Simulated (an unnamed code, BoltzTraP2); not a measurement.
**KSrH3 (invented, perovskite type): deformation potentials from strained cells**

What does a small strain do to the gap and valleys of KSrH3 (invented, perovskite type)? The cell was relaxed beforehand at this level; its volume lies 20.4 % under that of the starting entry.

Main program and level: unnamed code; DFT PBE, scalar-relativistic, plane waves, PAW.

### Step 1. Starting point

It takes space group Pm-3m (No. 221, cubic). The conventional cell has a = 4.784 Å, b = 4.784 Å, c = 4.784 Å, α = 90.00°, β = 90.00°, γ = 90.00°. K has 12 H at 3.38 Å nearest. Nearest to Sr lie 6 H at 2.39 Å. H has 2 Sr at 2.39 Å nearest. Farther neighbours are not listed.

### Step 2. Tight relaxation

The runs that follow take small differences, which need a base closer to rest than an ordinary relaxation gives.

File input.yaml:

```yaml
crystal:
  lattice:
    - [4.7842393577, 0.0, 0.0]
    - [0.0, 4.7842393577, 0.0]
    - [0.0, 0.0, 4.7842393577]
  atoms:
    - { symbol: K, position: [0.0, 0.0, 0.0] }
    - { symbol: Sr, position: [0.5, 0.5, 0.5] }
    - { symbol: H, position: [0.5, 0.5, 0.0] }
    - { symbol: H, position: [0.5, 0.0, 0.5] }
    - { symbol: H, position: [0.0, 0.5, 0.5] }
kpoints:
  mp_grid: { grid: [6, 6, 6] }
hamiltonian:
  xc: pbe
scf:
  occupations: { method: fixed }
output:
  forces: true
  stress: true
  eigenvalues: true
  write_density: true
  write_potential: true
  elf: true
  volumetric_format: npy
relax:
  adjacent_minimum: "off"
  f_tol: 0.001
  max_steps: 60
  cell: { stress_tol: 0.01 }
```

Started as:

```
$ dft run input.yaml --threads 4 --pin off --max-ram 9216MiB --backend cpu --events-out ev --progress --plain --runs-dir out
```

Numbers of over 12 decimals in the logs are rounded to 6 here.

What it wrote:

```text
Engine: dft, x86_64-unknown-linux-gnu
Pseudopotentials: kind: paw
Pseudopotential: K, paw, valence charge 9, recommended cutoff 420 eV (normal), K.paw
Pseudopotential: Sr, paw, valence charge 10, recommended cutoff 420 eV (normal), Sr.paw
Pseudopotential: H, paw, valence charge 1, recommended cutoff 420 eV (normal), H.paw
Functional definition: PBE
  parameter kappa = 0.804
[...]
F+E_penalty+E_count = -5131.16550385 eV   max|allowed force component| = 5.080e-30 eV/Å   (the final SCF, on the basis selected at the relaxed cell)
  cell:  # Å, volume = 109.3405 Å³
    - [4.781826, 0, 0]
    - [0, 4.781826, 0]
    - [0, 0, 4.781826]
  atoms:
    - { symbol: K, position: [0, 0, 0] }
    - { symbol: Sr, position: [0.5, 0.5, 0.5] }
    - { symbol: H, position: [0.5, 0.5, 0] }
    - { symbol: H, position: [0.5, 0, 0.5] }
    - { symbol: H, position: [0, 0.5, 0.5] }
[key lines of the parts left out:]
SCF converged after 7 iterations
Free energy (F): -5131.165504 eV
Fermi energy:    1.542548 eV
P = ⅓ Tr σ = -0.0074 GPa (-0.074 kbar)
```

It took 0.93 s on 4 threads of AMD EPYC 9R45, shared host; peak memory 0.41 GiB.

Little changed from the start: no atom moved by 0.005 Å and no cell edge by 0.1 %.

This step gave:

| Property | Result |
| --- | --- |
| free energy | -5131.1655 eV |
| pressure | -0.007447 GPa |
| energy per atom | -1026.2331 eV |
| volume per atom | 21.87 Å³ |
| VBM k | -0.5, -0.5, -0.5 |
| CBM k | 0, -0.5, -0.5 |
| gap on the ground-state mesh | 2.733 eV |
| direct gap on the ground-state mesh | 2.806 eV |

### Step 3. Effective masses

The curvature is taken from levels at small steps around each extremum, in 13 directions and at two step lengths.

File input.yaml:

```yaml
crystal:
  lattice:
    - [4.7818257625, 0.0, 0.0]
    - [0.0, 4.7818257625, 0.0]
    - [0.0, 0.0, 4.7818257625]
  atoms:
    - { symbol: K, position: [0.0, 0.0, 0.0] }
    - { symbol: Sr, position: [0.5, 0.5, 0.5] }
    - { symbol: H, position: [0.5, 0.5, 0.0] }
    - { symbol: H, position: [0.5, 0.0, 0.5] }
    - { symbol: H, position: [0.0, 0.5, 0.5] }
kpoints:
  mp_grid: { grid: [6, 6, 6] }
hamiltonian:
  xc: pbe
scf:
  occupations: { method: gaussian, width: 0.01 }
  n_extra_bands: 11
output:
  eigenvalues: true
  eigenstates:
    kpoints:
      - [0.0, -0.5, -0.5]
      - [0.00608841, -0.5, -0.5]
      - [0.0, -0.49391159, -0.5]
      - [0.0, -0.5, -0.49391159]
      - [0.004305156, -0.495694844, -0.5]
      - [0.004305156, -0.504305156, -0.5]
      - [0.004305156, -0.5, -0.495694844]
      - [0.004305156, -0.5, -0.504305156]
      [... 98 more points cut here ...]
checkpoint:
  read: start.run
  write: ck
  compress: false
  write_wavefunctions: false
  write_every: 100000
```

What it wrote:

```text
Warning: checkpoint.read: basis.xc_grid differs: saved 2, current 1 (points along each axis for each point of the dense box; where the key is left out runs that use forces, runs that use the stress, dielectric runs by a finite field, finite-displacement phonons, runs of phonons.displacement_patterns under a GGA or a meta-GGA, phonons by method: dfpt, dielectric runs by the response, runs on support functions, runs on [...]
[...]
--- Band table (eV; the first three rows and the last of 20) ---
  k-point 0: bands = [... 7 lower, -11.5163, -1.0060, 0.8904, 0.8904, 7.9564, 7.9564, 7.9564, 8.3845, ... 7 higher]
  k-point 1: bands = [... 7 lower, -11.5164, -0.8284, 0.9286, 0.9591, 7.2880, 7.6330, 7.6330, 8.0602, ... 7 higher]
  k-point 2: bands = [... 7 lower, -11.5166, -0.4141, 1.0088, 1.0453, 6.6902, 7.2092, 7.2092, 7.4615, ... 7 higher]
  k-point 19: bands = [... 7 lower, -11.5427, 1.5425, 1.5425, 1.5425, 5.2149, 5.2149, 5.2149, 7.5372, ... 7 higher]
[key lines of the parts left out:]
SCF converged after 2 iterations
Free energy (F): -5131.165612 eV
Fermi energy:    2.908892 eV
```

The job ended after 0.99 s (4 threads; peak memory 0.43 GiB; 3.4 s of CPU time).

This step gave:

| Property | Result |
| --- | --- |
| free energy | -5131.1656 eV |
| gap | 2.733 eV |
| least direct gap at the extrema | 2.806 eV |

Principal masses from central differences at 0.008 and 0.03 1/Å; none where several bands meet, where no mass tensor could be fitted or where the gap at the point is too small for a parabola. Band extrema:

```
      band  point    k1    k2    k3  valleys in the zone  degeneracy  E - E_VBM (eV)  direct gap there (eV)  m1 (m_e)  m2 (m_e)  m3 (m_e)  DOS mass of one valley (m_e)  conductivity mass (m_e)  non-parabolicity (1/eV)
conduction      M     0  -0.5  -0.5                    3           1           2.733                  2.806     0.448     0.448     0.938                         0.573                    0.543                        -
   valence      R  -0.5  -0.5  -0.5                    1           3               0                  3.672         -         -         -                             -                        -                        -
```

The refined gap is 2.733 eV, within a few meV of the value on the ground-state mesh. The valence top is threefold here, which spin–orbit coupling would split.

### Step 4. Strained cell: uniform, +0.5 %

Uniform scaling of the cell gives the volume potentials and the stiffness against it.

The cell differs from the one that the last finished run ended in (a 4.782 → 4.806 Å, b 4.782 → 4.806 Å, c 4.782 → 4.806 Å).

File input.yaml:

```yaml
crystal:
  lattice:
    - [4.8057348913, 0.0, 0.0]
    - [0.0, 4.8057348913, 0.0]
    - [0.0, 0.0, 4.8057348913]
  atoms:
    - { symbol: K, position: [0.0, 0.0, 0.0] }
    - { symbol: Sr, position: [0.5, 0.5, 0.5] }
    - { symbol: H, position: [0.5, 0.5, 0.0] }
    - { symbol: H, position: [0.5, 0.0, 0.5] }
    - { symbol: H, position: [0.0, 0.5, 0.5] }
kpoints:
  mp_grid: { grid: [4, 4, 4] }
hamiltonian:
  xc: pbe
scf:
  occupations: { method: gaussian, width: 0.01 }
  n_extra_bands: 9
output:
  forces: true
  stress: true
  eigenvalues: true
  eigenstates:
    kpoints: [[0.0, 0.5, 0.5], [0.5, 0.0, 0.5], [0.5, 0.5, 0.0], [0.5, 0.5, 0.5]]
  write_potential: true
  volumetric_format: npy
```

What it wrote:

```text
[...]
Crystal: 5 atoms, lattice volume = 110.989 Å³
Basis set: ecut = 420 eV, 2109 PW (Γ), exchange–correlation on 72×72×72 points (8 copies of the dense FFT grid, shifted against one another)
Bands: 20, of which v1, the nominal top of the filled ones, is band 11 counted from 1 (10 counted from 0)
Symmetry: 48 space group operations
[...]
k-points: 10 of 64
[...]
k-point 0: bands = [... 7 lower, -11.6236, -1.0622, 0.8267, 0.8267, 7.8405, 7.8405, 7.8405, 8.2397, ... 5 higher]
  k-point 1: bands = [... 7 lower, -11.6237, -0.6958, 0.9025, 0.9411, 6.7595, 7.2847, 7.2847, 7.6605, ... 5 higher]
  k-point 2: bands = [... 7 lower, -11.6239, -0.2202, 0.9466, 0.9836, 6.6034, 6.9342, 6.9342, 7.1063, ... 5 higher]
  k-point 9: bands = [... 7 lower, -11.6484, 1.4502, 1.4502, 1.4502, 5.1239, 5.1239, 5.1239, 7.3696, ... 5 higher]
[key lines of the parts left out:]
SCF converged after 6 iterations
Free energy (F): -5131.163608 eV
Fermi energy:    2.822303 eV
P = ⅓ Tr σ = -0.2999 GPa (-2.999 kbar)
```

Wall time 0.38 s (4 threads); peak memory 0.39 GiB.

A gap read on the k-mesh alone can miss the band edges.

From the run's Fermi level; bands 1 to 11 are filled. Levels at the listed points:

```
 k1   k2   k3  band 9 (eV)  band 10 (eV)  band 11 (eV)  band 12 (eV)  band 13 (eV)  band 14 (eV)
  0  0.5  0.5       -2.489        -1.448        -1.448         1.372         3.706         3.706
0.5    0  0.5       -2.489        -1.448        -1.448         1.372         3.706         3.706
0.5  0.5    0       -2.489        -1.448        -1.448         1.372         3.706         3.706
0.5  0.5  0.5       -1.372        -1.372        -1.372         2.302         2.302         2.302
```

The pressure is -0.30 GPa.

### Step 5. Strained cell: uniform, -0.5 %

The opposite sign, so that central differences cancel the even orders.

The cell differs from the one that the last finished run ended in (a 4.806 → 4.758 Å, b 4.806 → 4.758 Å, c 4.806 → 4.758 Å).

Changes to input.yaml since step 4:

```diff
@@ -2,5 +2,5 @@
   lattice:
-    - [4.8057348913, 0.0, 0.0]
-    - [0.0, 4.8057348913, 0.0]
-    - [0.0, 0.0, 4.8057348913]
+    - [4.7579166337, 0.0, 0.0]
+    - [0.0, 4.7579166337, 0.0]
+    - [0.0, 0.0, 4.7579166337]
   atoms:
```

What it wrote:

```text
[...]
Crystal: 5 atoms, lattice volume = 107.709 Å³
Basis set: ecut = 420 eV, 2103 PW (Γ), exchange–correlation on 64×64×64 points (8 copies of the dense FFT grid, shifted against one another)
Bands: 20, of which v1, the nominal top of the filled ones, is band 11 counted from 1 (10 counted from 0)
Symmetry: 48 space group operations
[...]
k-points: 10 of 64
[...]
k-point 0: bands = [... 7 lower, -11.4060, -0.9489, 0.9544, 0.9544, 8.0731, 8.0731, 8.0731, 8.5319, ... 5 higher]
  k-point 1: bands = [... 7 lower, -11.4063, -0.5704, 1.0341, 1.0882, 7.0242, 7.5163, 7.5163, 7.8569, ... 5 higher]
  k-point 2: bands = [... 7 lower, -11.4066, -0.0848, 1.1187, 1.1191, 6.8658, 7.1561, 7.1561, 7.2865, ... 5 higher]
  k-point 9: bands = [... 7 lower, -11.4342, 1.6365, 1.6365, 1.6365, 5.3070, 5.3070, 5.3070, 7.7073, ... 5 higher]
[key lines of the parts left out:]
SCF converged after 6 iterations
Free energy (F): -5131.163687 eV
Fermi energy:    2.996810 eV
P = ⅓ Tr σ = 0.3087 GPa (3.087 kbar)
```

It took 0.35 s on 4 threads; peak memory 0.38 GiB; 0.95 s of CPU time.

From the run's Fermi level; bands 1 to 11 are filled. Levels at the listed points:

```
 k1   k2   k3  band 9 (eV)  band 10 (eV)  band 11 (eV)  band 12 (eV)  band 13 (eV)  band 14 (eV)
  0  0.5  0.5       -2.532        -1.431        -1.431          1.36         3.723         3.723
0.5    0  0.5       -2.532        -1.431        -1.431          1.36         3.723         3.723
0.5  0.5    0       -2.532        -1.431        -1.431          1.36         3.723         3.723
0.5  0.5  0.5        -1.36         -1.36         -1.36          2.31          2.31          2.31
```

The pressure is 0.31 GPa.

The run ends at a pressure of 0.31 GPa.

### Step 6. Strained cell: along z, +0.5 %

A stretch along z lowers the symmetry: it can split degenerate edges and shift valleys on the z axis against those on x and y.

The cell differs from the one that the last finished run ended in (a 4.758 → 4.782 Å, b 4.758 → 4.782 Å, c 4.758 → 4.806 Å).

Changes to input.yaml since step 5:

```diff
@@ -2,5 +2,5 @@
   lattice:
-    - [4.7579166337, 0.0, 0.0]
-    - [0.0, 4.7579166337, 0.0]
-    - [0.0, 0.0, 4.7579166337]
+    - [4.7818257625, 0.0, 0.0]
+    - [0.0, 4.7818257625, 0.0]
+    - [0.0, 0.0, 4.8057348913]
   atoms:
```

What it wrote:

```text
[...]
Crystal: 5 atoms, lattice volume = 109.887 Å³
Basis set: ecut = 420 eV, 2105 PW (Γ), exchange–correlation on 64×64×72 points (8 copies of the dense FFT grid, shifted against one another)
Bands: 20, of which v1, the nominal top of the filled ones, is band 11 counted from 1 (10 counted from 0)
Symmetry: 16 space group operations
[...]
k-points: 18 of 64
[...]
k-point 0: bands = [... 7 lower, -11.5515, -1.0251, 0.8672, 0.8702, 7.9086, 7.9086, 7.9352, 8.2940, ... 5 higher]
  k-point 1: bands = [... 7 lower, -11.5517, -0.6590, 0.9425, 0.9840, 6.8422, 7.3687, 7.3687, 7.7187, ... 5 higher]
  k-point 2: bands = [... 7 lower, -11.5519, -0.1845, 0.9899, 1.0228, 6.6951, 7.0203, 7.0203, 7.1662, ... 5 higher]
  k-point 17: bands = [... 7 lower, -11.5771, 1.5021, 1.5161, 1.5161, 5.1786, 5.1870, 5.1870, 7.4804, ... 5 higher]
[key lines of the parts left out:]
SCF converged after 6 iterations
Free energy (F): -5131.164815 eV
Fermi energy:    2.881013 eV
P = ⅓ Tr σ = -0.1044 GPa (-1.044 kbar)
```

It took 0.44 s on 4 threads; peak memory 0.4 GiB.

From the run's Fermi level; bands 1 to 11 are filled. Levels at the listed points:

```
 k1   k2   k3  band 9 (eV)  band 10 (eV)  band 11 (eV)  band 12 (eV)  band 13 (eV)  band 14 (eV)
  0  0.5  0.5        -2.51        -1.453        -1.442         1.365          3.72         3.722
0.5    0  0.5        -2.51        -1.453        -1.442         1.365          3.72         3.722
0.5  0.5    0       -2.495        -1.437        -1.437         1.371          3.69          3.69
0.5  0.5  0.5       -1.379        -1.365        -1.365         2.297         2.306         2.306
```

At this level the gap is 2.73 eV on the k-mesh of the self-consistent run, which can miss the band edges.

### Step 7. Strained cell: along z, -0.5 %

The same strain reversed: the difference of the two runs gives the linear term.

The cell differs from the one that the last finished run ended in (c 4.806 → 4.758 Å).

Changes to input.yaml since step 6:

```diff
@@ -4,3 +4,3 @@
     - [0.0, 4.7818257625, 0.0]
-    - [0.0, 0.0, 4.8057348913]
+    - [0.0, 0.0, 4.7579166337]
   atoms:
```

What it wrote:

```text
[...]
Crystal: 5 atoms, lattice volume = 108.794 Å³
Basis set: ecut = 420 eV, 2103 PW (Γ), exchange–correlation on 64×64×64 points (8 copies of the dense FFT grid, shifted against one another)
Bands: 20, of which v1, the nominal top of the filled ones, is band 11 counted from 1 (10 counted from 0)
Symmetry: 16 space group operations
[...]
k-points: 18 of 64
[...]
k-point 0: bands = [... 7 lower, -11.4787, -0.9874, 0.9097, 0.9129, 7.9768, 8.0040, 8.0040, 8.4121, ... 5 higher]
  k-point 1: bands = [... 7 lower, -11.4796, -0.6086, 0.9930, 1.0441, 6.9392, 7.4306, 7.4306, 7.7977, ... 5 higher]
  k-point 2: bands = [... 7 lower, -11.4798, -0.1217, 1.0740, 1.0788, 6.7720, 7.0682, 7.0682, 7.2255, ... 5 higher]
  k-point 17: bands = [... 7 lower, -11.5059, 1.5686, 1.5686, 1.5832, 5.2423, 5.2423, 5.2511, 7.5930, ... 5 higher]
[key lines of the parts left out:]
SCF converged after 6 iterations
Free energy (F): -5131.164812 eV
Fermi energy:    2.940702 eV
P = ⅓ Tr σ = 0.0984 GPa (0.984 kbar)
```

Elapsed: 0.41 s, on 4 threads; peak memory 0.4 GiB.

From the run's Fermi level; bands 1 to 11 are filled. Levels at the listed points:

```
 k1   k2   k3  band 9 (eV)  band 10 (eV)  band 11 (eV)  band 12 (eV)  band 13 (eV)  band 14 (eV)
  0  0.5  0.5       -2.515        -1.442        -1.431         1.364         3.703         3.705
0.5    0  0.5       -2.515        -1.442        -1.431         1.364         3.703         3.705
0.5  0.5    0       -2.531        -1.448        -1.448         1.357         3.735         3.735
0.5  0.5  0.5       -1.372        -1.372        -1.357         2.302         2.302          2.31
```

The run ends at a pressure of 0.10 GPa.

### Step 8. Strained cell: shear along [111], +0.5 %

A shear along [111] gives the trigonal potential and C44.

The cell differs from the one that the last finished run ended in (c 4.758 → 4.782 Å, α 90.0 → 89.4°, β 90.0 → 89.4°, γ 90.0 → 89.4°).

Changes to input.yaml since step 7:

```diff
@@ -2,5 +2,5 @@
   lattice:
-    - [4.7818257625, 0.0, 0.0]
-    - [0.0, 4.7818257625, 0.0]
-    - [0.0, 0.0, 4.7579166337]
+    - [4.7818257625, 0.0239091288, 0.0239091288]
+    - [0.0239091288, 4.7818257625, 0.0239091288]
+    - [0.0239091288, 0.0239091288, 4.7818257625]
   atoms:
```

What it wrote:

```text
[...]
Crystal: 5 atoms, lattice volume = 109.332 Å³
Basis set: ecut = 420 eV, 2103 PW (Γ), exchange–correlation on 64×64×64 points (8 copies of the dense FFT grid, shifted against one another)
Bands: 20, of which v1, the nominal top of the filled ones, is band 11 counted from 1 (10 counted from 0)
Symmetry: 12 space group operations
[...]
k-points: 13 of 64
[...]
k-point 0: bands = [... 7 lower, -11.5145, -1.0060, 0.8909, 0.8909, 7.9220, 7.9220, 8.0073, 8.3752, ... 5 higher]
  k-point 1: bands = [... 7 lower, -11.5150, -0.6335, 0.9686, 1.0146, 6.8903, 7.3854, 7.4115, 7.7604, ... 5 higher]
  k-point 2: bands = [... 7 lower, -11.5151, -0.1527, 1.0321, 1.0516, 6.7335, 7.0375, 7.0521, 7.1957, ... 5 higher]
  k-point 12: bands = [... 7 lower, -11.5411, 1.5063, 1.5610, 1.5610, 5.1804, 5.2325, 5.2325, 7.5374, ... 5 higher]
[key lines of the parts left out:]
SCF converged after 6 iterations
Free energy (F): -5131.164165 eV
Fermi energy:    2.918315 eV
P = ⅓ Tr σ = -0.0044 GPa (-0.044 kbar)
```

It took 0.36 s on 4 threads; peak memory 0.39 GiB.

From the run's Fermi level; bands 1 to 11 are filled. Levels at the listed points:

```
 k1   k2   k3  band 9 (eV)  band 10 (eV)  band 11 (eV)  band 12 (eV)  band 13 (eV)  band 14 (eV)
  0  0.5  0.5       -2.519        -1.468         -1.43         1.357         3.703         3.705
0.5    0  0.5       -2.519        -1.468         -1.43         1.357         3.703         3.705
0.5  0.5    0       -2.519        -1.468         -1.43         1.357         3.703         3.705
0.5  0.5  0.5       -1.412        -1.357        -1.357         2.262         2.314         2.314
```

The run ends at a pressure of 0.00 GPa.

(Continued in part 2 of 2.)

[Launcher and loader lines and one remark on files are left out of these logs.]

[Logs are printed without paths, hosts, clocks, repeated set-up lines and the standing remarks that a program may print on its own settings, such as how far it seeks lower states.]

[Hosts, paths, dates, database ids (printed as entryN), source tags and the programs' standing remarks are cut or masked in the printed files.]
